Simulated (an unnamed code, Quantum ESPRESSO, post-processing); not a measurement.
# Thickness dependence of 1T-CdI2, part 5 of 7

Wanted: polarisability and band edges of 1T-CdI2, layer by layer.

Quantum ESPRESSO 7.5; plane-wave DFT, PBE, GBRV ultrasoft pseudopotentials; geometry by the unnamed code with PAW datasets.

So far. Step 7 (Band structure, 1 layer: no field): Along this path the valence top lies near Γ and the conduction bottom at M. Step 13 (Potential by pp.x, 2 layers): The slope in the vacuum is 0.100 eV/Å for an applied 0.10 V/Å, as it should be.

**14. Band structure, 2 layers: no field**

File n2.f0.bands.in:

```
&control
  prefix = 'n2.f0.bands'
  outdir = './out'
  pseudo_dir = './pseudo'
  calculation = 'bands'
  tefield = .true.
  dipfield = .true.
/
&system
  ibrav = 0
  nat = 6
  ntyp = 2
  ecutwfc = 40
  ecutrho = 200
  occupations = 'smearing'
  smearing = 'fd'
  degauss = 0.004
  edir = 3
  emaxpos = 0.97
  eopreg = 0.04
  eamp = 0.0
  nbnd = 30
/
&electrons
  conv_thr = 1e-07
  mixing_beta = 0.4
  electron_maxstep = 120
  mixing_mode = 'local-TF'
/
ATOMIC_SPECIES
  I   126.9045  i_pbe_v1.uspp.F.UPF
  Cd  112.4140  cd_pbe_v1.uspp.F.UPF
CELL_PARAMETERS angstrom
  4.24464951481575 0.00000000000000 -0.00000000000000
  -2.12232475740787 3.67597430999173 0.00000000000000
  -0.00000000000000 0.00000000000000 25.14586531660000
ATOMIC_POSITIONS crystal
  I   0.666666666667 0.333333333333 0.295227564926
  Cd  -0.000000000000 -0.000000000000 0.364260594826
  I   0.333333333333 0.666666666667 0.433053951736
  I   0.666666666667 0.333333333333 0.566946063154
  Cd  0.000000000000 -0.000000000000 0.635739374120
  I   0.333333333333 0.666666666667 0.704772451239
K_POINTS crystal_b
4
  0.0000000000 0.0000000000 0.0000000000 12
  0.5000000000 0.0000000000 0.0000000000 12
  0.3333333333 0.3333333333 0.0000000000 12
  0.0000000000 0.0000000000 0.0000000000 1
```

Launch:

```sh
> cp -r out/n2.f0.save out/n2.f0.bands.save
> cp out/n2.f0.xml out/n2.f0.bands.xml
> OMP_NUM_THREADS=1 mpirun -n 4 pw.x -nk 4 -in n2.f0.bands.in > n2.f0.bands.out
```

The log of the run:

```text
[banner, memory and clock lines left out]
Program PWSCF v.7.5 starts

          URL

     Presently no symmetry can be used with electric field

     Atomic positions and unit cell read from directory:
     ./out/n2.f0.bands.save/

     G-vector sticks info

     bravais-lattice index     =            0
     lattice parameter (alat)  =       8.0212  a.u.
     unit-cell volume          =    2647.7531 (a.u.)^3
     number of atoms/cell      =            6
     number of atomic types    =            2
     number of electrons       =        52.00
     number of Kohn-Sham states=           30
     kinetic-energy cutoff     =      40.0000  Ry
     charge density cutoff     =     200.0000  Ry
     Exchange-correlation= SLA  PW   PBE  PBE
                           (   1   4   3   4   0   0   0)

     celldm(1)=   8.021225  celldm(2)=   0.000000  celldm(3)=   0.000000
     celldm(4)=   0.000000  celldm(5)=   0.000000  celldm(6)=   0.000000

     crystal axes: (cart. coord. in units of alat)
               a(1) = (   1.000000   0.000000  -0.000000 )
               a(2) = (  -0.500000   0.866025   0.000000 )
               a(3) = (  -0.000000   0.000000   5.924132 )

     reciprocal axes: (cart. coord. in units 2 pi/alat)
               b(1) = (  1.000000  0.577350  0.000000 )
               b(2) = ( -0.000000  1.154701 -0.000000 )
               b(3) = (  0.000000  0.000000  0.168801 )

     PseudoPot. # 1 for I  read from file:
     ./pseudo/i_pbe_v1.uspp.F.UPF
     Pseudo is Ultrasoft + core correction, Zval =  7.0
     Generated by new atomic code, or converted to UPF format
     Using radial grid of  893 points,  6 beta functions with:
                l(1) =   0
                l(2) =   0
                l(3) =   1
                l(4) =   1
                l(5) =   2
                l(6) =   2
     Q(r) pseudized with  8 coefficients,  rinner =    1.500   1.500   1.500
                                                       1.500   1.500

     PseudoPot. # 2 for Cd read from file:
     ./pseudo/cd_pbe_v1.uspp.F.UPF
     Pseudo is Ultrasoft + core correction, Zval = 12.0
     Generated by new atomic code, or converted to UPF format
     Using radial grid of  889 points,  6 beta functions with:
                l(1) =   0
                l(2) =   0
                l(3) =   1
                l(4) =   1
                l(5) =   2
                l(6) =   2
     Q(r) pseudized with  6 coefficients,  rinner =    1.000   1.000   1.000
                                                       1.000   1.000

     atomic species   valence    mass     pseudopotential
     I                 7.00   126.90450     I ( 1.00)
     Cd               12.00   112.41400     Cd( 1.00)

     No symmetry found

   Cartesian axes

     site n.     atom                  positions (alat units)
         1        I      tau(   1) = (   0.5000000   0.2886751   1.7489672  )
         2        Cd     tau(   2) = (   0.0000000   0.0000000   2.1579280  )
         3        I      tau(   3) = (  -0.0000000   0.5773503   2.5654689  )
         4        I      tau(   4) = (   0.5000000   0.2886751   3.3586635  )
         5        Cd     tau(   5) = (   0.0000000   0.0000000   3.7662042  )
         6        I      tau(   6) = (  -0.0000000   0.5773503   4.1751652  )

     number of k points=    37  Fermi-Dirac smearing, width (Ry)=  0.0040
                       cart. coord. in units 2pi/alat
        k(    1) = (   0.0000000   0.0000000   0.0000000), wk =   0.0540541
        k(    2) = (   0.0416667   0.0240563   0.0000000), wk =   0.0540541
        k(    3) = (   0.0833333   0.0481125   0.0000000), wk =   0.0540541
        k(    4) = (   0.1250000   0.0721688   0.0000000), wk =   0.0540541
        k(    5) = (   0.1666667   0.0962250   0.0000000), wk =   0.0540541
        k(    6) = (   0.2083333   0.1202813   0.0000000), wk =   0.0540541
        k(    7) = (   0.2500000   0.1443376   0.0000000), wk =   0.0540541
        k(    8) = (   0.2916667   0.1683938   0.0000000), wk =   0.0540541
        k(    9) = (   0.3333333   0.1924501   0.0000000), wk =   0.0540541
        k(   10) = (   0.3750000   0.2165064   0.0000000), wk =   0.0540541
        k(   11) = (   0.4166667   0.2405626   0.0000000), wk =   0.0540541
        k(   12) = (   0.4583333   0.2646189   0.0000000), wk =   0.0540541
        k(   13) = (   0.5000000   0.2886751   0.0000000), wk =   0.0540541
        k(   14) = (   0.4861111   0.3127314   0.0000000), wk =   0.0540541
        k(   15) = (   0.4722222   0.3367877   0.0000000), wk =   0.0540541
        k(   16) = (   0.4583333   0.3608439   0.0000000), wk =   0.0540541
        k(   17) = (   0.4444444   0.3849002   0.0000000), wk =   0.0540541
        k(   18) = (   0.4305556   0.4089564   0.0000000), wk =   0.0540541
        k(   19) = (   0.4166667   0.4330127   0.0000000), wk =   0.0540541
        k(   20) = (   0.4027778   0.4570690   0.0000000), wk =   0.0540541
        k(   21) = (   0.3888889   0.4811252   0.0000000), wk =   0.0540541
        k(   22) = (   0.3750000   0.5051815   0.0000000), wk =   0.0540541
        k(   23) = (   0.3611111   0.5292377   0.0000000), wk =   0.0540541
        k(   24) = (   0.3472222   0.5532940   0.0000000), wk =   0.0540541
        k(   25) = (   0.3333333   0.5773503   0.0000000), wk =   0.0540541
        k(   26) = (   0.3055556   0.5292377   0.0000000), wk =   0.0540541
        k(   27) = (   0.2777778   0.4811252   0.0000000), wk =   0.0540541
        k(   28) = (   0.2500000   0.4330127   0.0000000), wk =   0.0540541
        k(   29) = (   0.2222222   0.3849002   0.0000000), wk =   0.0540541
        k(   30) = (   0.1944444   0.3367877   0.0000000), wk =   0.0540541
        k(   31) = (   0.1666667   0.2886751   0.0000000), wk =   0.0540541
        k(   32) = (   0.1388889   0.2405626   0.0000000), wk =   0.0540541
        k(   33) = (   0.1111111   0.1924501   0.0000000), wk =   0.0540541
        k(   34) = (   0.0833333   0.1443376   0.0000000), wk =   0.0540541
        k(   35) = (   0.0555556   0.0962250   0.0000000), wk =   0.0540541
        k(   36) = (   0.0277778   0.0481125   0.0000000), wk =   0.0540541
        k(   37) = (   0.0000000   0.0000000   0.0000000), wk =   0.0540541

     Dense  grid:   126333 G-vectors     FFT dimensions: (  40,  40, 216)

     Smooth grid:    90257 G-vectors     FFT dimensions: (  36,  36, 192)

     Check: negative core charge=   -0.000002

     The potential is recalculated from file :
     ./out/n2.f0.bands.save/charge-density

     negative rho (up, down):  4.954E-02 0.000E+00

     Adding external electric field

     Computed dipole along edir(3) :
        Dipole               -0.0000 Ry au,         -0.0001 Debye
[...]
-0.9781  -0.8150   1.7496   1.9092   4.3965   4.4412

          k = 0.4722 0.3368 0.0000 ( 11326 PWs)   bands (ev):

   -12.0802 -12.0210 -11.9879 -11.9755  -8.1220  -8.1217  -8.0641  -8.0616
    -7.9646  -7.9609  -7.9128  -7.9127  -7.8197  -7.8150  -4.4741  -4.4211
    -3.6521  -3.4130  -2.4322  -2.1551  -2.0174  -1.9930  -1.2397  -1.0840
    -0.9997  -0.8651   1.8085   1.9459   4.4591   4.5295

          k = 0.4583 0.3608 0.0000 ( 11312 PWs)   bands (ev):

   -12.0750 -12.0169 -11.9853 -11.9745  -8.1155  -8.1149  -8.0597  -8.0574
    -7.9639  -7.9603  -7.9153  -7.9152  -7.8246  -7.8205  -4.4597  -4.4137
    -3.6272  -3.3873  -2.4377  -2.2391  -2.1067  -2.0072  -1.2624  -1.0921
    -1.0278  -0.9292   1.8987   1.9986   4.5531   4.6680

          k = 0.4444 0.3849 0.0000 ( 11318 PWs)   bands (ev):

   -12.0681 -12.0116 -11.9817 -11.9729  -8.1069  -8.1054  -8.0538  -8.0518
    -7.9631  -7.9596  -7.9188  -7.9187  -7.8315  -7.8281  -4.4400  -4.4042
    -3.5926  -3.3516  -2.4641  -2.3351  -2.1960  -2.0462  -1.2899  -1.1480
    -1.0556  -0.9691   2.0100   2.0576   4.6644   4.8442

          k = 0.4306 0.4090 0.0000 ( 11308 PWs)   bands (ev):

   -12.0598 -12.0057 -11.9774 -11.9710  -8.0961  -8.0935  -8.0467  -8.0449
    -7.9620  -7.9586  -7.9229  -7.9227  -7.8402  -7.8378  -4.4159  -4.3932
    -3.5489  -3.3065  -2.5336  -2.4371  -2.2555  -2.1121  -1.3156  -1.2501
    -1.0797  -0.9777   2.1128   2.1314   4.7771   5.0389

          k = 0.4167 0.4330 0.0000 ( 11314 PWs)   bands (ev):

   -12.0504 -11.9997 -11.9725 -11.9684  -8.0835  -8.0796  -8.0387  -8.0373
    -7.9607  -7.9575  -7.9274  -7.9273  -7.8507  -7.8493  -4.3884  -4.3818
    -3.4966  -3.2524  -2.6426  -2.5388  -2.2851  -2.2030  -1.3635  -1.3351
    -1.0993  -0.9783   2.1568   2.2518   4.8792   5.2162

          k = 0.4028 0.4571 0.0000 ( 11310 PWs)   bands (ev):

   -12.0404 -11.9945 -11.9673 -11.9651  -8.0694  -8.0644  -8.0303  -8.0293
    -7.9592  -7.9561  -7.9321  -7.9320  -7.8629  -7.8626  -4.3710  -4.3589
    -3.4368  -3.1900  -2.7650  -2.6339  -2.3128  -2.3108  -1.4647  -1.3490
    -1.1137  -0.9802   2.1857   2.3619   4.9654   5.2901

          k = 0.3889 0.4811 0.0000 ( 11322 PWs)   bands (ev):

   -12.0303 -11.9908 -11.9620 -11.9612  -8.0545  -8.0486  -8.0219  -8.0214
    -7.9573  -7.9545  -7.9364  -7.9363  -7.8773  -7.8764  -4.3619  -4.3296
    -3.3706  -3.1203  -2.8828  -2.7168  -2.4333  -2.3519  -1.5372  -1.3626
    -1.1208  -0.9863   2.1998   2.4544   5.0352   5.2429

          k = 0.3750 0.5052 0.0000 ( 11320 PWs)   bands (ev):

   -12.0204 -11.9890 -11.9571 -11.9568  -8.0396  -8.0332  -8.0145  -8.0143
    -7.9550  -7.9525  -7.9398  -7.9394  -7.8929  -7.8909  -4.3553  -4.3030
    -3.3005  -3.0455  -2.9848  -2.7828  -2.5554  -2.4153  -1.5722  -1.3822
    -1.1183  -0.9974   2.2024   2.5245   5.0881   5.1793

          k = 0.3611 0.5292 0.0000 ( 11324 PWs)   bands (ev):

   -12.0112 -11.9893 -11.9529 -11.9528  -8.0260  -8.0199  -8.0093  -8.0083
    -7.9521  -7.9501  -7.9414  -7.9403  -7.9086  -7.9058  -4.3517  -4.2818
    -3.2308  -3.0661  -2.9665  -2.8281  -2.6694  -2.4949  -1.5715  -1.4117
    -1.1056  -1.0136   2.1984   2.5711   5.1222   5.1358

          k = 0.3472 0.5533 0.0000 ( 11326 PWs)   bands (ev):

   -12.0031 -11.9917 -11.9501 -11.9500  -8.0154  -8.0104  -8.0070  -8.0050
    -7.9487  -7.9473  -7.9399  -7.9377  -7.9234  -7.9201  -4.3505  -4.2687
    -3.1712  -3.1183  -2.8954  -2.8505  -2.7618  -2.5719  -1.5439  -1.4515
    -1.0848  -1.0347   2.1929   2.5958   5.1189   5.1353

          k = 0.3333 0.5774 0.0000 ( 11322 PWs)   bands (ev):

   -11.9963 -11.9963 -11.9491 -11.9490  -8.0092  -8.0092  -8.0053  -8.0053
    -7.9464  -7.9454  -7.9345  -7.9345  -7.9313  -7.9313  -4.3506  -4.2645
    -3.1410  -3.1410  -2.8575  -2.8574  -2.8030  -2.6091  -1.4991  -1.4991
    -1.0596  -1.0596   2.1902   2.6029   5.1267   5.1267

          k = 0.3056 0.5292 0.0000 ( 11324 PWs)   bands (ev):

   -12.0140 -11.9892 -11.9535 -11.9533  -8.0260  -8.0196  -8.0073  -8.0062
    -7.9567  -7.9554  -7.9322  -7.9311  -7.9164  -7.9135  -4.3462  -4.2755
    -3.1928  -3.1126  -2.9214  -2.8386  -2.6944  -2.4868  -1.6033  -1.3920
    -1.1098  -1.0091   2.2055   2.5857   5.0632   5.1909

          k = 0.2778 0.4811 0.0000 ( 11338 PWs)   bands (ev):

   -12.0465 -11.9993 -11.9661 -11.9613  -8.0525  -8.0451  -8.0123  -8.0121
    -7.9651  -7.9643  -7.9256  -7.9250  -7.9016  -7.9009  -4.3225  -4.2869
    -3.2549  -3.0918  -2.8937  -2.7645  -2.5028  -2.2795  -1.6867  -1.3316
    -1.1074  -0.9749   2.2568   2.5585   4.9909   5.2496

          k = 0.2500 0.4330 0.0000 ( 11342 PWs)   bands (ev):

   -12.0969 -12.0357 -11.9849 -11.9663  -8.0778  -8.0710  -8.0188  -8.0177
    -7.9717  -7.9711  -7.9237  -7.9234  -7.9031  -7.8974  -4.2723  -4.2713
    -3.2451  -3.0856  -2.7237  -2.6910  -2.2960  -2.0611  -1.7022  -1.3533
    -1.0191  -0.9687   2.3428   2.5453   4.9618   5.2259

          k = 0.2222 0.3849 0.0000 ( 11352 PWs)   bands (ev):

   -12.1649 -12.0929 -12.0079 -11.9727  -8.0979  -8.0925  -8.0250  -8.0228
    -7.9786  -7.9780  -7.9275  -7.9272  -7.9181  -7.9083  -4.2217  -4.1982
    -3.1499  -3.0029  -2.6406  -2.5241  -2.0930  -1.8511  -1.6210  -1.3678
    -0.9925  -0.9196   2.4550   2.5556   4.9955   5.1662

          k = 0.1944 0.3368 0.0000 ( 11338 PWs)   bands (ev):

   -12.2462 -12.1647 -12.0341 -11.9825  -8.1125  -8.1086  -8.0329  -8.0286
    -7.9864  -7.9855  -7.9417  -7.9359  -7.9358  -7.9303  -4.1400  -4.1240
    -2.9764  -2.8322  -2.5774  -2.3374  -1.9042  -1.6611  -1.4649  -1.3198
    -1.0371  -0.8437   2.5808   2.5915   5.0789   5.1239

          k = 0.1667 0.2887 0.0000 ( 11300 PWs)   bands (ev):

   -12.3345 -12.2448 -12.0623 -11.9954  -8.1232  -8.1207  -8.0472  -8.0393
    -7.9953  -7.9940  -7.9634  -7.9550  -7.9472  -7.9470  -4.0763  -4.0425
    -2.7451  -2.5804  -2.4355  -2.1758  -1.7476  -1.4880  -1.2793  -1.2049
    -1.0797  -0.7986   2.6508   2.7004   5.0950   5.1056

          k = 0.1389 0.2406 0.0000 ( 11280 PWs)   bands (ev):

   -12.4230 -12.3264 -12.0908 -12.0103  -8.1322  -8.1308  -8.0713  -8.0606
    -8.0059  -8.0039  -7.9752  -7.9712  -7.9579  -7.9577  -4.0697  -3.9495
    -2.4761  -2.2629  -2.1848  -2.0160  -1.6456  -1.3275  -1.1233  -1.0629
    -1.0594  -0.7799   2.7238   2.7766   4.9120   5.0502

          k = 0.1111 0.1925 0.0000 ( 11268 PWs)   bands (ev):

   -12.5049 -12.4030 -12.1179 -12.0256  -8.1407  -8.1400  -8.1000  -8.0903
    -8.0184  -8.0153  -7.9783  -7.9768  -7.9655  -7.9655  -4.0959  -3.8777
    -2.1837  -1.9015  -1.8701  -1.8278  -1.5812  -1.1934  -1.0681  -0.9205
    -0.9190  -0.7724   2.7521   2.7858   4.8193   4.9247

          k = 0.0833 0.1443 0.0000 ( 11240 PWs)   bands (ev):

   -12.5747 -12.4688 -12.1416 -12.0398  -8.1491  -8.1487  -8.1264  -8.1198
    -8.0311  -8.0270  -7.9773  -7.9767  -7.9698  -7.9698  -4.1359  -3.8326
    -1.9489  -1.6078  -1.6035  -1.5277  -1.4018  -1.0994  -0.9961  -0.8322
    -0.7936  -0.7384   2.5936   2.7986   4.5978   4.6067

          k = 0.0556 0.0962 0.0000 ( 11248 PWs)   bands (ev):

   -12.6277 -12.5191 -12.1600 -12.0512  -8.1565  -8.1563  -8.1467  -8.1435
    -8.0418  -8.0368  -7.9752  -7.9749  -7.9718  -7.9717  -4.1739  -3.8096
    -1.8850  -1.3839  -1.3263  -1.1930  -1.1404  -1.0451  -0.8875  -0.8001
    -0.7103  -0.6708   2.3476   2.7423   4.2479   4.2704

          k = 0.0278 0.0481 0.0000 ( 11235 PWs)   bands (ev):

   -12.6608 -12.5506 -12.1717 -12.0586  -8.1617  -8.1615  -8.1592  -8.1585
    -8.0486  -8.0432  -7.9733  -7.9732  -7.9725  -7.9724  -4.2000  -3.8002
    -1.8896  -1.2106  -1.0704  -1.0263  -1.0074  -0.9694  -0.7494  -0.7303
    -0.6686  -0.6297   2.1196   2.6553   3.9816   3.9987

          k = 0.0000 0.0000 0.0000 ( 11159 PWs)   bands (ev):

   -12.6720 -12.5613 -12.1757 -12.0612  -8.1635  -8.1635  -8.1634  -8.1634
    -8.0509  -8.0453  -7.9726  -7.9726  -7.9725  -7.9725  -4.2092  -3.7978
    -1.8953  -1.1476  -1.0070  -1.0070  -0.9231  -0.9231  -0.6961  -0.6961
    -0.6245  -0.6245   2.0249   2.6133   3.8808   3.8930

     XML data file, pseudopotentials, collected wavefunctions

[key lines of the parts left out:]
Dipole field         -0.0000 Ry au,
```

Numbers from this step:

* dipole along the normal: -2.08e-5 e·Å
* valence top, on the run's zero: -0.6168 eV
* conduction bottom, on the run's zero: 1.729 eV
* gap by band count: 2.346 eV

Band numbers count within the set of bands kept for display. The electronic bands at the labelled points (eV, zero at the highest filled level of the SCF mesh; v1 is the highest filled band, c1 the lowest empty one):

```tsv
point	v4	v3	v2	v1	c1	c2	c3	c4
Γ	-0.07	-0.07	0.00	0.00	2.65	3.24	4.51	4.52
halfway	-0.83	-0.31	-0.19	-0.05	3.05	3.34	5.07	5.31
M	-0.60	-0.47	-0.35	-0.17	2.35	2.52	5.00	5.04
halfway	-0.74	-0.71	-0.47	-0.35	2.78	2.88	5.50	5.84
K	-0.87	-0.87	-0.44	-0.44	2.81	3.23	5.75	5.75
halfway	-0.65	-0.58	-0.46	-0.17	3.28	3.32	5.72	5.73
Γ	-0.07	-0.07	0.00	0.00	2.65	3.24	4.51	4.52
```

Along this path the valence top lies near Γ and the conduction bottom at M.

**15. Polarisability from the dipole between 0 and 0.1 V/A, 2 layers**

This step gave:

| Property | Result |
| --- | --- |
| polarisability a cell | 13.55 Å³ |
| sheet polarisability 4πα/A | 10.91 Å |

Table of change of the potential energy, second field less first by z:

```tsv
z (Å)	change of the potential energy, second field less first (eV)
0	-0.355
1	-0.611
2	-0.511
3	-0.411
4	-0.311
5	-0.214
6	-0.131
7	-0.0935
8	-0.0853
9	-0.0732
10	-0.0566
11	-0.0503
12	-0.0281
13	0.0217
14	0.0483
15	0.0549
16	0.0697
17	0.0841
18	0.0912
19	0.122
20	0.201
21	0.298
22	0.398
23	0.498
24	0.598
25	-0.163
```

[end of part 5 of 7]

[Logs are printed without paths, hosts, clocks, repeated set-up lines and the standing remarks that a program may print on its own settings, such as how far it seeks lower states.]

[Hosts, paths, dates, database ids (printed as entryN), source tags and the programs' standing remarks are cut or masked in the printed files.]

[Maps of the electrostatic potential energy from the unnamed code leave out the sawtooth potential of an applied field or a dipole correction, so their vacuum need not be flat; planar profiles and work functions include it.]
